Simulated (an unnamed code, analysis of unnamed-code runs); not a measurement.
# A hop of Br in CsLiBr2 (P4/nmm), charge 0, part 2 of 3

How high is the barrier when Br changes place in CsLiBr2 (P4/nmm)? The case: V_Br hop (4.2 Å), charge 0, in a cell of 64 host atoms with 1 Br taken out.

unnamed code; plane-wave PAW DFT, PBEsol; nudged elastic band between two relaxed defect structures.

So far: Starting point; Relaxation of the start point, charge 0; Relaxation of the end point, charge 0.

## Step 4: Nudged elastic band, charge 0

5 movable images are laid between the ends on a pair-potential path, which keeps atoms from colliding in the first guess. Each image feels the true force across the path and a spring force along it. The highest image is set to climb to the top of the path.

This step: plane-wave PAW DFT, PBEsol; nudged elastic band between two relaxed defect structures.

Contents of q0_M1.neb/input.yaml:

```yaml
crystal:
  lattice:
    - [10.21487051, 10.21487051, 0.0]
    - [-10.21487051, 10.21487051, 0.0]
    - [0.0, 0.0, 9.8110832]
  atoms:
    - { symbol: Cs, position: [0.12509521, 0.12498613, 0.29962942] }
    - { symbol: Cs, position: [0.37491937, 0.37529164, 0.29903318] }
    - { symbol: Cs, position: [0.12404945, 0.37508625, 0.70033526] }
    - { symbol: Cs, position: [0.37499721, 0.12447231, 0.70073548] }
    - { symbol: Li, position: [0.12515703, 0.3751459, 0.08378333] }
    - { symbol: Li, position: [0.37480609, 0.12538752, 0.08385021] }
    - { symbol: Li, position: [0.12508926, 0.12524164, 0.91595247] }
    - { symbol: Li, position: [0.37498284, 0.37520592, 0.90998095] }
    - { symbol: Br, position: [0.12502543, 0.12510274, 0.66365752] }
    - { symbol: Br, position: [0.1250966, 0.37498779, 0.33628213] }
    - { symbol: Br, position: [0.37504781, 0.1255561, 0.33636037] }
    - { symbol: Br, position: [0.00032419, -3.156e-05, 1.305e-05] }
    - { symbol: Br, position: [0.25017008, 0.25050809, -0.00136609] }
    - { symbol: Br, position: [5.189e-05, 0.25019008, -0.00020542] }
    - { symbol: Br, position: [0.25033392, 0.00021057, -0.00047485] }
    - { symbol: Cs, position: [0.12515457, 0.62507932, 0.299926] }
    - { symbol: Cs, position: [0.37568447, 0.87517708, 0.29945789] }
    - { symbol: Cs, position: [0.12532893, 0.87494767, 0.70016721] }
    - { symbol: Cs, position: [0.37524495, 0.62596118, 0.70103927] }
    - { symbol: Li, position: [0.12550369, 0.87497406, 0.08378767] }
    - { symbol: Li, position: [0.37528044, 0.62504299, 0.08435059] }
    - { symbol: Li, position: [0.12536666, 0.62481312, 0.91629068] }
    - { symbol: Li, position: [0.3755354, 0.87512312, 0.91602588] }
    - { symbol: Br, position: [0.12522252, 0.62493777, 0.66400254] }
    - { symbol: Br, position: [0.37554547, 0.87518623, 0.66366483] }
    - { symbol: Br, position: [0.12567317, 0.87511992, 0.33604286] }
    - { symbol: Br, position: [0.37527452, 0.62497204, 0.33687439] }
    - { symbol: Br, position: [-0.00012709, 0.49999653, -0.00014879] }
    - { symbol: Br, position: [0.25055815, 0.75011143, -0.00029507] }
    - { symbol: Br, position: [0.00056506, 0.7500127, 0.00038501] }
    - { symbol: Br, position: [0.25015211, 0.49995789, -0.00042076] }
    - { symbol: Cs, position: [0.62522395, 0.12501921, 0.29998671] }
    - { symbol: Cs, position: [0.87476834, 0.37496478, 0.29973886] }
    - { symbol: Cs, position: [0.62569359, 0.37488678, 0.70129498] }
    - { symbol: Cs, position: [0.87502891, 0.12469023, 0.70027391] }
    - { symbol: Li, position: [0.62452809, 0.37483223, 0.08450802] }
    - { symbol: Li, position: [0.87539436, 0.12503422, 0.08389274] }
    - { symbol: Li, position: [0.62504135, 0.12505781, 0.91629167] }
    - { symbol: Li, position: [0.87473776, 0.37502998, 0.91622462] }
    - { symbol: Br, position: [0.62492244, 0.12495887, 0.6640013] }
    - { symbol: Br, position: [0.87471722, 0.37482475, 0.66382708] }
    - { symbol: Br, position: [0.62450026, 0.37492899, 0.33702447] }
    - { symbol: Br, position: [0.87527084, 0.12494929, 0.33617143] }
    - { symbol: Br, position: [0.50029435, 0.00023915, 0.00060026] }
    - { symbol: Br, position: [0.74988441, 0.24989513, 0.00066318] }
    - { symbol: Br, position: [0.49966396, 0.2503338, -0.00139214] }
    - { symbol: Br, position: [0.75039392, -7.343e-05, -0.00041056] }
    - { symbol: Cs, position: [0.62547378, 0.62513344, 0.30057689] }
    - { symbol: Cs, position: [0.87556507, 0.87496916, 0.29969791] }
    - { symbol: Cs, position: [0.62552403, 0.87497753, 0.70060635] }
    - { symbol: Cs, position: [0.87521941, 0.62487571, 0.70097298] }
    - { symbol: Li, position: [0.625559, 0.87517813, 0.08415917] }
    - { symbol: Li, position: [0.87526596, 0.62493112, 0.08445512] }
    - { symbol: Li, position: [0.62508432, 0.62474964, 0.91682344] }
    - { symbol: Li, position: [0.87537557, 0.87480577, 0.91622166] }
    - { symbol: Br, position: [0.62529505, 0.62484815, 0.66451201] }
    - { symbol: Br, position: [0.87546503, 0.87470093, 0.66391689] }
    - { symbol: Br, position: [0.62580974, 0.87520277, 0.33642425] }
    - { symbol: Br, position: [0.87540934, 0.62495519, 0.33677192] }
    - { symbol: Br, position: [0.49965751, 0.49990736, -0.00045504] }
    - { symbol: Br, position: [0.75052347, 0.74975599, 0.00041579] }
    - { symbol: Br, position: [0.50060379, 0.75010674, 0.00054069] }
    - { symbol: Br, position: [0.74973095, 0.49974377, 0.00105589] }
basis:
  ecutwfc: 420
  xc_grid: 2
hamiltonian:
  xc: pbesol
kpoints:
  mp_grid: { grid: [1, 1, 1], shift: [0.25, 0.25, 0.25] }
magnetization:
  spin_polarized: true
  initial_magnetization: 1
  spin_locking: { lock_magnetization: hard }
scf:
  occupations: { method: fixed }
  max_iter: 100
output:
  forces: true
neb:
  images: 5
  f_tol: 0.04
  climbing: true
  initial_path: idpp
  max_iterations: 45
  order_check: false
  final_atoms:
    - { symbol: Cs, position: [0.1250232, 0.12549123, 0.29989124] }
    - { symbol: Cs, position: [0.37558152, 0.37476943, 0.30224777] }
    - { symbol: Cs, position: [0.12435308, 0.37441145, 0.6972337] }
[... 1 atom line left out ...]
    - { symbol: Li, position: [0.12642555, 0.37663955, 0.083626] }
[... 2 atom lines left out ...]
    - { symbol: Li, position: [0.37368107, 0.37621701, 0.91582664] }
[... 4 atom lines left out ...]
    - { symbol: Br, position: [0.24994144, 0.25566187, -0.00017555] }
[... 5 atom lines left out ...]
    - { symbol: Cs, position: [0.37573129, 0.62549806, 0.69788918] }
[... 1 atom line left out ...]
    - { symbol: Li, position: [0.37396486, 0.62397416, 0.08435725] }
    - { symbol: Li, position: [0.12685859, 0.62339027, 0.91650642] }
[... 1 atom line left out ...]
    - { symbol: Br, position: [0.12553259, 0.62462583, 0.66465743] }
[... 6 atom lines left out ...]
    - { symbol: Br, position: [0.37462365, 0.37546207, -0.33578738] }
[... 14 atom lines left out ...]
    - { symbol: Br, position: [0.50011891, 0.25006225, -0.0008842] }
[... 13 atom lines left out ...]
    - { symbol: Br, position: [0.4942096, 0.49996397, 0.00035012] }
[... 2 atom lines left out ...]
    - { symbol: Br, position: [0.74984273, 0.49989623, 0.00071602] }
```

Started as:

```sh
dft run input.yaml --threads 32 --pin off --max-ram 84787MiB --backend cuda --events-out ev --progress --plain --runs-dir out --max-vram 78GiB
```

Numbers of over 12 decimals in the logs are rounded to 6 here.

Log:

```text
Warning: neb: disabling space-group detection — the band's intermediate images generally break the endpoint symmetry, so the full k-mesh is solved, and no spatial operation symmetrises the density, ex [...]
[...]
Crystal: 63 atoms, lattice volume = 2047.447 Å³
Basis set: ecut = 420 eV, 39949 PW (Γ), exchange–correlation on 200×200×144 points (8 copies of the dense FFT grid, shifted against one another)
[...]
SCF iter   1: F=—  HF=-177569.560038 eV  |F-HF|=—  |Δ(HF+E_count)|=         —  Δρ=1.30e-2 (↑1.28e-2 ↓1.30e-2)  dr2=3.66e1  dr2_m=3.05e-2  M=1.000 μB ∫|m|=1.017 μB  β_m=0.30  ethr=3.10e-3  ⟨swp⟩=8.0  H [...]
[...]
spin=Collinear: Resta preconditioning applied to the charge; magnetization (m = ρ↑ − ρ↓) channel mixes plain (no charge-response kernel on spin).
SCF iter   2: F=—  HF=-177561.041140 eV  |F-HF|=—  |Δ(HF+E_count)|=    8.52e0  Δρ=7.88e-3 (↑7.71e-3 ↓7.88e-3)  dr2=1.47e1  dr2_m=1.67e-2  M=1.000 μB ∫|m|=1.013 μB  β_m=0.54  ethr=3.10e-3  ⟨swp⟩=4.0  H [...]
[...]
SCF iter  10: F=-177555.010219 eV  HF=-177555.010219 eV  |F-HF|=2.94e-9  |Δ(HF+E_count)|=   1.34e-8  Δρ=2.60e-7 (↑2.60e-7 ↓2.08e-7)  dr2=9.34e-9  dr2_m=1.50e-10  M=1.000 μB ∫|m|=1.013 μB  ethr=2.44e-1 [...]
SCF 1 converged in 10 iterations: F = -177555.010219 eV  dr2 = 9.34e-9
[...]
SCF 91 converged in 9 iterations: F = -177554.178778 eV  dr2 = 2.01e-8
[...]
```

Run time: 65 s. Hardware: 1 × NVIDIA GB200 with 32 threads of Arm Neoverse V2, shared host; peak memory 3.4 GiB; 4.8 min of CPU time.

The path, image by image:

| image | path (Å) | energy (eV) | Br31: x, y, z (Å) |
| --- | --- | --- | --- |
| 0 | 0.000 | 0.0000 | -2.552, 7.662, -0.004 |
| 1 | 0.956 | 0.1290 | -2.383, 7.662, -0.473 |
| 2 | 1.913 | 0.5560 | -2.178, 7.660, -1.157 |
| 3 | 2.869 | 0.8310 | -1.839, 7.663, -1.779 |
| 4 | 3.994 | 0.5430 | -1.079, 7.664, -2.542 |
| 5 | 5.120 | 0.0620 | -0.356, 7.664, -3.048 |
| 6 | 6.245 | -0.0570 | -0.009, 7.662, -3.294 |

This step gave:

| Property | Result |
| --- | --- |
| free energy | -177554.1788 eV |
| total moment | 1 μB |
| integral of the absolute spin density | 1.030 μB |
| spin contamination | 0.001469 |
| barrier forward | 0.8314 eV |
| barrier backward | 0.8881 eV |
| end less start | -0.05661 eV |
| hop length | 4.159 Å |

Track of the atom that was set to move:

| image | x (Å) | y (Å) | z (Å) | nearest neighbour | distance (Å) |
| --- | --- | --- | --- | --- | --- |
| 0 | -2.552 | 7.662 | -0.004 | Li | 2.678 |
| 1 | -2.383 | 7.662 | -0.473 | Li | 2.515 |
| 2 | -2.178 | 7.66 | -1.157 | Li | 2.383 |
| 3 | -1.839 | 7.663 | -1.779 | Li | 2.39 |
| 4 | -1.079 | 7.664 | -2.542 | Li | 2.414 |
| 5 | -0.356 | 7.664 | -3.048 | Li | 2.47 |
| 6 | -0.009 | 7.662 | -3.294 | Li | 2.469 |

The band met its tolerance of 0.04 eV/Å after 19 iterations, with image 3 on top (the start counts as 0). Br31, which moves farthest between the ends, has 4 Li at 2.68 Å nearest at the start and 2 Li at 2.39 to 2.58 Å at the top.

## Step 5: Single point at the start point, PBEsol, denser k-mesh

Three single points on a mesh of more k-points (start, top, end) test the sampling. The start is shown; top and end are run alike.

This step: plane-wave PAW DFT, PBEsol; single point of a defect supercell on a structure of the PBEsol path.

Contents of q0_M1.start.mesh/input.yaml:

```yaml
crystal:
  lattice:
    - [10.21487051, 10.21487051, 0.0]
    - [-10.21487051, 10.21487051, 0.0]
    - [0.0, 0.0, 9.8110832]
  atoms:
    - { symbol: Cs, position: [0.12509521, 0.12498613, 0.29962942] }
    - { symbol: Cs, position: [0.37491937, 0.37529164, 0.29903318] }
    - { symbol: Cs, position: [0.12404945, 0.37508625, 0.70033526] }
[... 1 atom line left out ...]
    - { symbol: Li, position: [0.12515703, 0.3751459, 0.08378333] }
[... 2 atom lines left out ...]
    - { symbol: Li, position: [0.37498284, 0.37520592, 0.90998095] }
[... 4 atom lines left out ...]
    - { symbol: Br, position: [0.25017008, 0.25050809, -0.00136609] }
[... 5 atom lines left out ...]
    - { symbol: Cs, position: [0.37524495, 0.62596118, 0.70103927] }
[... 1 atom line left out ...]
    - { symbol: Li, position: [0.37528044, 0.62504299, 0.08435059] }
    - { symbol: Li, position: [0.12536666, 0.62481312, 0.91629068] }
[... 1 atom line left out ...]
    - { symbol: Br, position: [0.12522252, 0.62493777, 0.66400254] }
[... 6 atom lines left out ...]
    - { symbol: Br, position: [0.25015211, 0.49995789, -0.00042076] }
[... 14 atom lines left out ...]
    - { symbol: Br, position: [0.49966396, 0.2503338, -0.00139214] }
[... 13 atom lines left out ...]
    - { symbol: Br, position: [0.49965751, 0.49990736, -0.00045504] }
[... 2 atom lines left out ...]
    - { symbol: Br, position: [0.74973095, 0.49974377, 0.00105589] }
basis:
  ecutwfc: 420
  xc_grid: 2
hamiltonian:
  xc: pbesol
kpoints:
  mp_grid: { grid: [2, 2, 2], shift: [0.5, 0.5, 0.5] }
magnetization:
  spin_polarized: true
  initial_magnetization: 1
  spin_locking: { lock_magnetization: hard }
scf:
  occupations: { method: fixed }
  max_iter: 100
output:
  forces: true
  eigenvalues: true
checkpoint:
  write: "../q0_M1.start.mesh.run"
  compress: false
  write_wavefunctions: false
  write_every: 100000
```

Log:

```text
[...]
Crystal: 63 atoms, lattice volume = 2047.447 Å³
Basis set: ecut = 420 eV, 39949 PW (Γ), exchange–correlation on 200×200×144 points (8 copies of the dense FFT grid, shifted against one another)
Bands: 268, of which v1, the nominal top of the filled ones, is band 205 counted from 1 (204 counted from 0)
[...]
SCF iter   1: F=—  HF=-177569.528570 eV  |F-HF|=—  |Δ(HF+E_count)|=         —  Δρ=1.28e-2 (↑1.27e-2 ↓1.28e-2)  dr2=3.59e1  dr2_m=3.06e-2  M=1.000 μB ∫|m|=1.017 μB  β_m=0.30  ethr=3.10e-3  ⟨swp⟩=6.0  H [...]
[...]
SCF iter   2: F=—  HF=-177561.211463 eV  |F-HF|=—  |Δ(HF+E_count)|=    8.32e0  Δρ=7.97e-3 (↑7.81e-3 ↓7.97e-3)  dr2=1.51e1  dr2_m=1.67e-2  M=1.000 μB ∫|m|=1.013 μB  β_m=0.56  ethr=3.10e-3  ⟨swp⟩=3.1  H [...]
[...]
SCF iter   5: F=—  HF=-177555.005024 eV  |F-HF|=—  |Δ(HF+E_count)|=   2.15e-2  Δρ=1.45e-4 (↑1.22e-4 ↓1.45e-4)  dr2=2.71e-3  dr2_m=2.92e-5  M=1.000 μB ∫|m|=1.018 μB  β_m=0.91  ethr=8.12e-6  ⟨swp⟩=5.0   [...]
SCF iter   6: F=—  HF=-177555.010751 eV  |F-HF|=—  |Δ(HF+E_count)|=   5.73e-3  Δρ=3.54e-5 (↑3.49e-5 ↓3.54e-5)  dr2=2.18e-4  dr2_m=1.46e-6  M=1.000 μB ∫|m|=1.013 μB  β_m=0.96  ethr=6.62e-7  ⟨swp⟩=4.0   [...]
[...]
SCF 1 converged in 10 iterations: F = -177555.010177 eV  dr2 = 1.12e-8
[...]
SCF converged after 10 iterations
[...]
```

Wall time 3.3 s (1 × NVIDIA GB200 with 32 threads); peak memory 1.5 GiB; 18 s of CPU time.

Read from the output:

```
free energy                           : -177555.0102 eV
total moment                          : 1 μB
integral of the absolute spin density : 1.012 μB
spin contamination                    : 5.87e-4
```

## Step 6: Barrier from single points, PBEsol, denser k-mesh

Analysis of the runs above: barrier from PBEsol single points on the PBEsol path.

It gives:

| Quantity | Value |
| --- | --- |
| barrier forward | 0.8320 eV |
| barrier backward | 0.8886 eV |
| end less start | -0.05660 eV |

This gives 0.832 eV against the band's 0.831 eV (backward 0.889 against 0.888 eV). This mesh holds only the band's own point and its sign variants, so it tests the average over those and no finer sampling.

## Step 7: Single point at the start point, r2SCAN

Three single points with a meta-GGA, at its higher cutoff of 500 eV, show what it does to the barrier on the path found. The start is shown; top and end are run alike.

This step: plane-wave PAW DFT, r2SCAN; single point of a defect supercell on a structure of the PBEsol path.

q0_M1.start.r2scan/input.yaml, as its differences from q0_M1.start.mesh/input.yaml of step 5:

```diff
@@ -31,8 +31,8 @@
 basis:
-  ecutwfc: 420
+  ecutwfc: 500
   xc_grid: 2
 hamiltonian:
-  xc: pbesol
+  xc: r2scan
 kpoints:
-  mp_grid: { grid: [2, 2, 2], shift: [0.5, 0.5, 0.5] }
+  mp_grid: { grid: [1, 1, 1], shift: [0.25, 0.25, 0.25] }
 magnetization:
@@ -48,3 +48,3 @@
 checkpoint:
-  write: "../q0_M1.start.mesh.run"
+  write: "../q0_M1.start.r2scan.run"
   compress: false
```

Log:

```text
Warning: This run holds its total moment fixed (magnetization.spin_locking.lock_magnetization: hard) and mixes its density by anderson or broyden (scf.mixing.algorithm, typed or taken by auto). Slabs  [...]
[...]
Crystal: 63 atoms, lattice volume = 2047.447 Å³
Basis set: ecut = 500 eV, 52011 PW (Γ), exchange–correlation on 216×216×144 points (8 copies of the dense FFT grid, shifted against one another)
Bands: 268, of which v1, the nominal top of the filled ones, is band 205 counted from 1 (204 counted from 0)
[...]
k-points: 1
[...]
SCF iter   1: F=—  HF=-180961.366410 eV  |F-HF|=—  |Δ(HF+E_count)|=         —  Δρ=1.16e-2 (↑1.13e-2 ↓1.16e-2)  dr2=2.70e1  dr2_τ=3.59e-2  dr2_m=3.27e-2  M=1.000 μB ∫|m|=1.027 μB  β_m=1.20  ethr=3.10e- [...]
[...]
SCF iter   2: F=—  HF=-180957.046802 eV  |F-HF|=—  |Δ(HF+E_count)|=    4.32e0  Δρ=7.66e-3 (↑7.66e-3 ↓7.56e-3)  dr2=1.30e1  dr2_τ=2.58e-2  dr2_m=7.70e-4  M=1.000 μB ∫|m|=1.038 μB  β_m=1.20  ethr=3.10e- [...]
[...]
SCF 1 converged in 15 iterations: F = -180952.200605 eV  dr2 = 1.50e-8
[...]
SCF converged after 15 iterations
[...]
```

Elapsed: 3.9 s, on 1 × NVIDIA GB200 with 32 threads; peak memory 1.8 GiB.

This step gave:

| Quantity | Value |
| --- | --- |
| free energy | -180952.2006 eV |
| total moment | 1 μB |
| integral of the absolute spin density | 1.020 μB |
| spin contamination | 5.05e-4 |

## Step 8: Barrier from single points, r2SCAN

Analysis of the runs above: barrier from r2SCAN single points on the PBEsol path.

It gives:

| Quantity | Value |
| --- | --- |
| barrier forward | 1.068 eV |
| barrier backward | 1.146 eV |
| end less start | -0.07734 eV |

This gives 1.068 eV against the band's 0.831 eV.

(Continued in part 3 of 3.)

[Logs are printed without paths, hosts, clocks, repeated set-up lines and the standing remarks that a program may print on its own settings, such as how far it seeks lower states.]

[Hosts, paths, dates, database ids (printed as entryN), source tags and the programs' standing remarks are cut or masked in the printed files.]
